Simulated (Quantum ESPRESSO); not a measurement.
# Carriers in TiO2 (invented, CdI2 type), part 2 of 7

How do electrons and holes move in TiO2 (invented, CdI2 type)? Find the band edges, their curvature and the transport coefficients against doping.

Quantum ESPRESSO 7.5; DFT PBE, scalar-relativistic, plane waves, GBRV ultrasoft pseudopotentials.

So far, gap on the ground-state mesh (eV): step 2 (a first look on a coarse mesh) 2.00.

**3. Relaxation**

Gaps and masses hang on the geometry, which is therefore relaxed at this level first.

Input file relax.in:

```
&CONTROL
  calculation   = 'vc-relax'
  prefix        = 'x'
  outdir        = './tmp'
  pseudo_dir    = './pseudo'
  tprnfor       = .true.
  tstress       = .true.
  forc_conv_thr = 2.0d-05
  etot_conv_thr = 1.0d-07
  nstep         = 40
/
&SYSTEM
  ibrav       = 0
  nat         = 3
  ntyp        = 2
  ecutwfc     = 45.0
  ecutrho     = 270.0
  occupations = 'fixed'
  nbnd        = 14
/
&ELECTRONS
  conv_thr         = 1.0d-11
  mixing_beta      = 0.7
  electron_maxstep = 100
/
&IONS
/
&CELL
  press_conv_thr = 0.1
/
ATOMIC_SPECIES
 Ti     47.8670  Ti.upf
 O      15.9990  O.upf
CELL_PARAMETERS angstrom
     2.835497870    0.000000000    0.000000000
    -1.417748935    2.455613188    0.000000000
     0.000000000    0.000000000    5.215170000
ATOMIC_POSITIONS crystal
 Ti     0.000000000   0.000000000   0.000000000
 O      0.333333333   0.666666667   0.221965000
 O      0.666666667   0.333333333   0.778035000
K_POINTS automatic
 9 9 6 0 0 0
```

The run is started by

```bash
$ OMP_NUM_THREADS=1 mpirun -n 4 pw.x -nk 4 -in relax.in > relax.out
```

What it wrote:

```text
[banner, memory and clock lines left out]
Program PWSCF v.7.5

     Message from routine setup:
     using ibrav=0 with symmetry is DISCOURAGED, use correct ibrav instead

     G-vector sticks info

     bravais-lattice index     =            0
     lattice parameter (alat)  =       5.3583  a.u.
     unit-cell volume          =     245.0498 (a.u.)^3
     number of atoms/cell      =            3
     number of atomic types    =            2
     number of electrons       =        24.00
     number of Kohn-Sham states=           14
     kinetic-energy cutoff     =      45.0000  Ry
     charge density cutoff     =     270.0000  Ry
     scf convergence threshold =      1.0E-11
     mixing beta               =       0.7000
     number of iterations used =            8  plain     mixing
     energy convergence thresh.=      1.0E-07
     force convergence thresh. =      2.0E-05
     press convergence thresh. =      1.0E-01
     Exchange-correlation= SLA  PW   PBE  PBE
                           (   1   4   3   4   0   0   0)
     nstep                     =           40

     celldm(1)=   5.358314  celldm(2)=   0.000000  celldm(3)=   0.000000
     celldm(4)=   0.000000  celldm(5)=   0.000000  celldm(6)=   0.000000

     crystal axes: (cart. coord. in units of alat)
               a(1) = (   1.000000   0.000000   0.000000 )
               a(2) = (  -0.500000   0.866025   0.000000 )
               a(3) = (   0.000000   0.000000   1.839243 )

     reciprocal axes: (cart. coord. in units 2 pi/alat)
               b(1) = (  1.000000  0.577350 -0.000000 )
               b(2) = (  0.000000  1.154701  0.000000 )
               b(3) = (  0.000000 -0.000000  0.543702 )

     PseudoPot. # 1 for Ti read from file:
     ./pseudo/Ti.upf
     Pseudo is Ultrasoft + core correction, Zval = 12.0
     Using radial grid of  851 points,  6 beta functions with:
                l(1) =   0
                l(2) =   0
                l(3) =   1
                l(4) =   1
                l(5) =   2
                l(6) =   2
     Q(r) pseudized with  6 coefficients,  rinner =    1.000   1.000   1.000
                                                       1.000   1.000

     PseudoPot. # 2 for O  read from file:
     ./pseudo/O.upf
     Pseudo is Ultrasoft + core correction, Zval =  6.0
     Using radial grid of  737 points,  5 beta functions with:
                l(1) =   0
                l(2) =   0
                l(3) =   1
                l(4) =   1
                l(5) =   2
     Q(r) pseudized with  8 coefficients,  rinner =    0.900   0.900   0.900
                                                       0.900   0.900

     atomic species   valence    mass     pseudopotential
     Ti               12.00    47.86700     Ti( 1.00)
     O                 6.00    15.99900     O ( 1.00)

     12 Sym. Ops., with inversion, found

   Cartesian axes

     site n.     atom                  positions (alat units)
         1        Ti     tau(   1) = (   0.0000000   0.0000000   0.0000000  )
         2        O      tau(   2) = (  -0.0000000   0.5773503   0.4082476  )
         3        O      tau(   3) = (   0.5000000   0.2886751   1.4309955  )

     number of k points=    62
                       cart. coord. in units 2pi/alat
        k(    1) = (   0.0000000   0.0000000   0.0000000), wk =   0.0041152
        k(    2) = (   0.0000000   0.0000000   0.0906170), wk =   0.0082305
        k(    3) = (   0.0000000   0.0000000   0.1812340), wk =   0.0082305
        k(    4) = (   0.0000000   0.0000000  -0.2718510), wk =   0.0041152
        k(    5) = (   0.0000000   0.1283001   0.0000000), wk =   0.0246914
        k(    6) = (   0.0000000   0.1283001   0.0906170), wk =   0.0246914
        k(    7) = (   0.0000000   0.1283001   0.1812340), wk =   0.0246914
        k(    8) = (   0.0000000   0.1283001  -0.2718510), wk =   0.0246914
        k(    9) = (   0.0000000   0.2566001   0.0000000), wk =   0.0246914
        k(   10) = (   0.0000000   0.2566001   0.0906170), wk =   0.0246914
        k(   11) = (   0.0000000   0.2566001   0.1812340), wk =   0.0246914
        k(   12) = (   0.0000000   0.2566001  -0.2718510), wk =   0.0246914
        k(   13) = (   0.0000000   0.3849002   0.0000000), wk =   0.0246914
        k(   14) = (   0.0000000   0.3849002   0.0906170), wk =   0.0246914
        k(   15) = (   0.0000000   0.3849002   0.1812340), wk =   0.0246914
        k(   16) = (   0.0000000   0.3849002  -0.2718510), wk =   0.0246914
[...]
Dense  grid:    18369 G-vectors     FFT dimensions: (  30,  30,  54)

     Smooth grid:     9955 G-vectors     FFT dimensions: (  24,  24,  45)

     Check: negative core charge=   -0.000005

     Initial potential from superposition of free atoms

     starting charge      23.0000, renormalised to      24.0000

     negative rho (up, down):  1.189E-03 0.000E+00
     Starting wfcs are   18 randomized atomic wfcs

     per-process dynamical memory:    27.8 Mb

     Self-consistent Calculation

     iteration #  1     ecut=    45.00 Ry     beta= 0.70
     Davidson diagonalization with overlap
     ethr =  1.00E-02,  avg # of iterations =  2.0

     negative rho (up, down):  1.291E-03 0.000E+00

     total energy              =    -183.93971101 Ry
     estimated scf accuracy    <       0.37663890 Ry

     iteration #  2     ecut=    45.00 Ry     beta= 0.70
     Davidson diagonalization with overlap
     ethr =  1.57E-03,  avg # of iterations =  5.6

     negative rho (up, down):  1.050E-03 0.000E+00

     total energy              =    -182.84333183 Ry
     estimated scf accuracy    <      10.88141968 Ry

     iteration #  3     ecut=    45.00 Ry     beta= 0.70
     Davidson diagonalization with overlap
     ethr =  1.57E-03,  avg # of iterations =  5.1

     negative rho (up, down):  1.042E-03 0.000E+00

     total energy              =    -184.15668718 Ry
     estimated scf accuracy    <       0.12105673 Ry

     iteration #  4     ecut=    45.00 Ry     beta= 0.70
     Davidson diagonalization with overlap
     ethr =  5.04E-04,  avg # of iterations =  1.0

     negative rho (up, down):  1.055E-03 0.000E+00

     total energy              =    -184.14969643 Ry
     estimated scf accuracy    <       0.05560224 Ry

     iteration #  5     ecut=    45.00 Ry     beta= 0.70
     Davidson diagonalization with overlap
     ethr =  2.32E-04,  avg # of iterations =  2.0

     negative rho (up, down):  1.074E-03 0.000E+00

     total energy              =    -184.15295302 Ry
     estimated scf accuracy    <       0.00731602 Ry

     iteration #  6     ecut=    45.00 Ry     beta= 0.70
     Davidson diagonalization with overlap
[...]
Smooth grid:    11721 G-vectors     FFT dimensions: (  25,  25,  45)

     Check: negative core charge=   -0.000005

     Initial potential from superposition of free atoms

     starting charge      23.0000, renormalised to      24.0000

[...]
Starting wfcs are   18 randomized atomic wfcs

     per-process dynamical memory:    40.1 Mb

     Self-consistent Calculation

[...]
total energy              =    -184.20122636 Ry
[...]
iteration # 13     ecut=    45.00 Ry     beta= 0.70
     Davidson diagonalization with overlap
     ethr =  2.91E-12,  avg # of iterations =  4.0

[...]
total energy              =    -184.20122636 Ry
     estimated scf accuracy    <          3.2E-10 Ry

     iteration # 14     ecut=    45.00 Ry     beta= 0.70
     Davidson diagonalization with overlap
     ethr =  1.35E-12,  avg # of iterations =  1.1

[...]
total energy              =    -184.20122636 Ry
     estimated scf accuracy    <          1.6E-10 Ry

     iteration # 15     ecut=    45.00 Ry     beta= 0.70
     Davidson diagonalization with overlap
     ethr =  6.83E-13,  avg # of iterations =  2.8

     negative rho (up, down):  1.184E-03 0.000E+00

     total energy              =    -184.20122636 Ry
     estimated scf accuracy    <          6.2E-12 Ry

     iteration # 16     ecut=    45.00 Ry     beta= 0.70
     Davidson diagonalization with overlap
     ethr =  1.00E-13,  avg # of iterations =  4.0

     negative rho (up, down):  1.184E-03 0.000E+00

     total energy              =    -184.20122636 Ry
     estimated scf accuracy    <          3.3E-12 Ry

     iteration # 17     ecut=    45.00 Ry     beta= 0.70
     Davidson diagonalization with overlap
     ethr =  1.00E-13,  avg # of iterations =  1.0

     negative rho (up, down):  1.184E-03 0.000E+00

     total energy              =    -184.20122636 Ry
     estimated scf accuracy    <          1.6E-12 Ry

     iteration # 18     ecut=    45.00 Ry     beta= 0.70
     Davidson diagonalization with overlap
     ethr =  1.00E-13,  avg # of iterations =  1.0

     negative rho (up, down):  1.184E-03 0.000E+00

     total energy              =    -184.20122636 Ry
     estimated scf accuracy    <          2.6E-13 Ry

     iteration # 19     ecut=    45.00 Ry     beta= 0.70
     Davidson diagonalization with overlap
     ethr =  1.00E-13,  avg # of iterations =  1.0

     negative rho (up, down):  1.184E-03 0.000E+00

     total energy              =    -184.20122636 Ry
     estimated scf accuracy    <          1.2E-13 Ry

     iteration # 20     ecut=    45.00 Ry     beta= 0.70
     Davidson diagonalization with overlap
     ethr =  1.00E-13,  avg # of iterations =  1.0

     negative rho (up, down):  1.184E-03 0.000E+00

     End of self-consistent calculation

[...]
k =-0.0000-0.0000 0.0860 (  1456 PWs)   bands (ev):

[...]
k =-0.0000-0.0000 0.1720 (  1420 PWs)   bands (ev):

[...]
k =-0.0000 0.1216 0.0860 (  1456 PWs)   bands (ev):

[...]
k =-0.0000 0.1216 0.1720 (  1452 PWs)   bands (ev):

[...]
k =-0.0000 0.2433 0.0860 (  1460 PWs)   bands (ev):

[...]
k =-0.0000 0.2433 0.1720 (  1456 PWs)   bands (ev):

[...]
k =-0.0000 0.3649 0.0860 (  1461 PWs)   bands (ev):

[...]
k =-0.0000 0.3649 0.1720 (  1461 PWs)   bands (ev):

[...]
k =-0.0000 0.4866 0.0860 (  1457 PWs)   bands (ev):

[...]
k =-0.0000 0.4866 0.1720 (  1464 PWs)   bands (ev):

[...]
k = 0.1053 0.5474-0.0000 (  1478 PWs)   bands (ev):

[...]
k = 0.1053 0.5474 0.0860 (  1473 PWs)   bands (ev):

[...]
k = 0.1053 0.5474 0.1720 (  1472 PWs)   bands (ev):

[...]
k = 0.1053 0.5474-0.2579 (  1466 PWs)   bands (ev):

[...]
k = 0.2107 0.3649-0.0000 (  1460 PWs)   bands (ev):

[...]
k = 0.2107 0.3649 0.0860 (  1473 PWs)   bands (ev):

[...]
k = 0.2107 0.3649 0.1720 (  1467 PWs)   bands (ev):

[...]
k = 0.2107 0.3649-0.2579 (  1486 PWs)   bands (ev):

[...]
k = 0.2107 0.4866-0.0000 (  1471 PWs)   bands (ev):

[...]
k = 0.2107 0.4866 0.0860 (  1473 PWs)   bands (ev):

[...]
k = 0.2107 0.4866 0.1720 (  1478 PWs)   bands (ev):

[...]
k = 0.2107 0.4866-0.2579 (  1482 PWs)   bands (ev):

[...]
k = 0.3160 0.5474-0.0000 (  1476 PWs)   bands (ev):

[...]
k = 0.3160 0.5474 0.0860 (  1473 PWs)   bands (ev):

[...]
k = 0.3160 0.5474 0.1720 (  1482 PWs)   bands (ev):

[...]
k = 0.3160 0.5474-0.2579 (  1506 PWs)   bands (ev):

[...]
k =-0.0000 0.4866-0.0860 (  1457 PWs)   bands (ev):

   -52.2632 -28.8850 -28.4785 -28.4327 -12.4683 -11.7840  -0.3770   1.2204
[...]
k =-0.0000 0.4866-0.1720 (  1464 PWs)   bands (ev):

   -52.2632 -28.8850 -28.4785 -28.4327 -12.4705 -11.7812  -0.3958   1.2157
[...]
k =-0.1053 0.3041-0.0860 (  1463 PWs)   bands (ev):

   -52.2868 -28.6789 -28.5244 -28.4166 -12.5337 -11.9936   0.3352   0.8164
[...]
k =-0.1053 0.3041-0.1720 (  1461 PWs)   bands (ev):

   -52.2868 -28.6789 -28.5244 -28.4166 -12.5278 -12.0001   0.2871   0.8068
     1.1775   2.0568   2.6095   3.9196   7.2875   7.5901

          k =-0.1053 0.4257-0.0860 (  1464 PWs)   bands (ev):

   -52.2669 -28.8220 -28.4894 -28.4601 -12.3715 -11.9280  -0.0204   0.8461
     1.5167   2.2325   2.4806   3.5268   7.1692   7.7548

          k =-0.1053 0.4257-0.1720 (  1469 PWs)   bands (ev):

   -52.2669 -28.8220 -28.4894 -28.4601 -12.3724 -11.9267  -0.0433   0.8251
     1.5022   2.3046   2.4835   3.5480   7.1644   7.7548

          k =-0.2107 0.4866-0.0860 (  1473 PWs)   bands (ev):

   -52.2563 -28.8061 -28.5823 -28.4673 -12.2179 -11.9552   0.2062   0.6277
     1.6104   2.2507   2.4722   3.2295   7.0278   7.8357

          k =-0.2107 0.4866-0.1720 (  1478 PWs)   bands (ev):

   -52.2563 -28.8061 -28.5823 -28.4673 -12.2195 -11.9535   0.1909   0.6101
     1.6216   2.2446   2.5054   3.2429   7.0376   7.8401

     highest occupied, lowest unoccupied level (ev):     4.0186    6.6995

!    total energy              =    -184.20122636 Ry
     estimated scf accuracy    <          1.4E-14 Ry

     The total energy is the sum of the following terms:
     one-electron contribution =    -149.86590664 Ry
     hartree contribution      =      82.75971339 Ry
     xc contribution           =     -32.59553022 Ry
     ewald contribution        =     -84.49950289 Ry

     convergence has been achieved in  20 iterations

     negative rho (up, down):  1.184E-03 0.000E+00

     Forces acting on atoms (cartesian axes, Ry/au):

     atom    1 type  1   force =     0.00000000   -0.00000000   -0.00000000
     atom    2 type  2   force =    -0.00000000    0.00000000   -0.00011896
     atom    3 type  2   force =     0.00000000   -0.00000000    0.00011896

     Total force =     0.000168     Total SCF correction =     0.000000

     Computing stress (Cartesian axis) and pressure

     negative rho (up, down):  1.184E-03 0.000E+00
          total   stress  (Ry/bohr**3)                   (kbar)     P=       -0.66
  -0.00000469   0.00000000   0.00000000           -0.69        0.00        0.00
   0.00000000  -0.00000469   0.00000000            0.00       -0.69        0.00
   0.00000000   0.00000000  -0.00000407            0.00        0.00       -0.60

     XML data file, charge density, pseudopotentials, collected wavefunctions
```

Elapsed: 1.8 min, on 4 MPI ranks of Arm Neoverse V2, shared host; peak memory 0.08 GiB; 7.3 min of CPU time.

The steps of the relaxation:

| step | energy less that of the first step (eV) | largest force (eV/Å) | volume (Å³) |
| --- | --- | --- | --- |
| 1 | 0.0000 | 2.6125 | 36.31 |
| 2 | -0.4739 | 1.0869 | 36.25 |
| 3 | -0.6206 | 0.2813 | 37.03 |
| 4 | -0.6253 | 0.0898 | 37.12 |
| 5 | -0.6259 | 0.0632 | 37.21 |
| 6 | -0.6265 | 0.0441 | 37.32 |
| 7 | -0.6274 | 0.0275 | 37.46 |
| 8 | -0.6285 | 0.0118 | 37.65 |
| 9 | -0.6301 | 0.0039 | 37.92 |
| 10 | -0.6320 | 0.0198 | 38.31 |
| 11 | -0.6344 | 0.0355 | 38.88 |
| 12 | -0.6369 | 0.0492 | 39.71 |
| 13 | -0.6391 | 0.0573 | 40.94 |
| 14 | -0.6401 | 0.0389 | 41.95 |
| 15 | -0.6404 | 0.0117 | 42.45 |
| 16 | -0.6404 | 0.0027 | 42.59 |
| 17 | -0.6404 | 0.0000 | 42.59 |
| 18 | -0.6404 | 0.0000 | 42.58 |
| 19 | -0.6425 | 0.0031 | 42.58 |

| conventional cell, symmetrised | before | after | change |
| --- | --- | --- | --- |
| a (Å) | 2.835 | 2.991 | +5.5 % |
| b (Å) | 2.835 | 2.991 | +5.5 % |
| c (Å) | 5.215 | 5.497 | +5.4 % |
| volume (Å³/atom) | 12.10 | 14.19 | +17.3 % |

The atoms that moved most (Å, as changes of fractional coordinates times the final cell):

| atom | dx | dy | dz | length |
| --- | --- | --- | --- | --- |
| O2 | 0.000 | 0.000 | -0.254 | 0.254 |
| O3 | 0.000 | 0.000 | 0.254 | 0.254 |

The relaxed structure:

```
Ti O
1.0
     2.99075    0.00000    0.00000
    -1.49537    2.59006    0.00000
     0.00000    0.00000    5.49674
Ti O
1 2
Cartesian
  0.0000 0.0000 0.0000
  0.0000 1.7267 0.9659
  1.4954 0.8634 4.5308
```

Numbers from this step:

- free energy: -2506.1854 eV
- energy per atom: -835.3951 eV
- volume per atom: 14.19 Å³
- pressure: -0.06600 GPa
- gap on the ground-state mesh: 2.681 eV

The relaxation ends with a largest force of 0.0031 eV/Å.

(Continued in part 3 of 7.)

[Launcher and loader lines and one remark on files are left out of these logs.]

[Logs are printed without paths, hosts, clocks, repeated set-up lines and the standing remarks that a program may print on its own settings, such as how far it seeks lower states.]

[Hosts, paths, dates, database ids (printed as entryN), source tags and the programs' standing remarks are cut or masked in the printed files.]
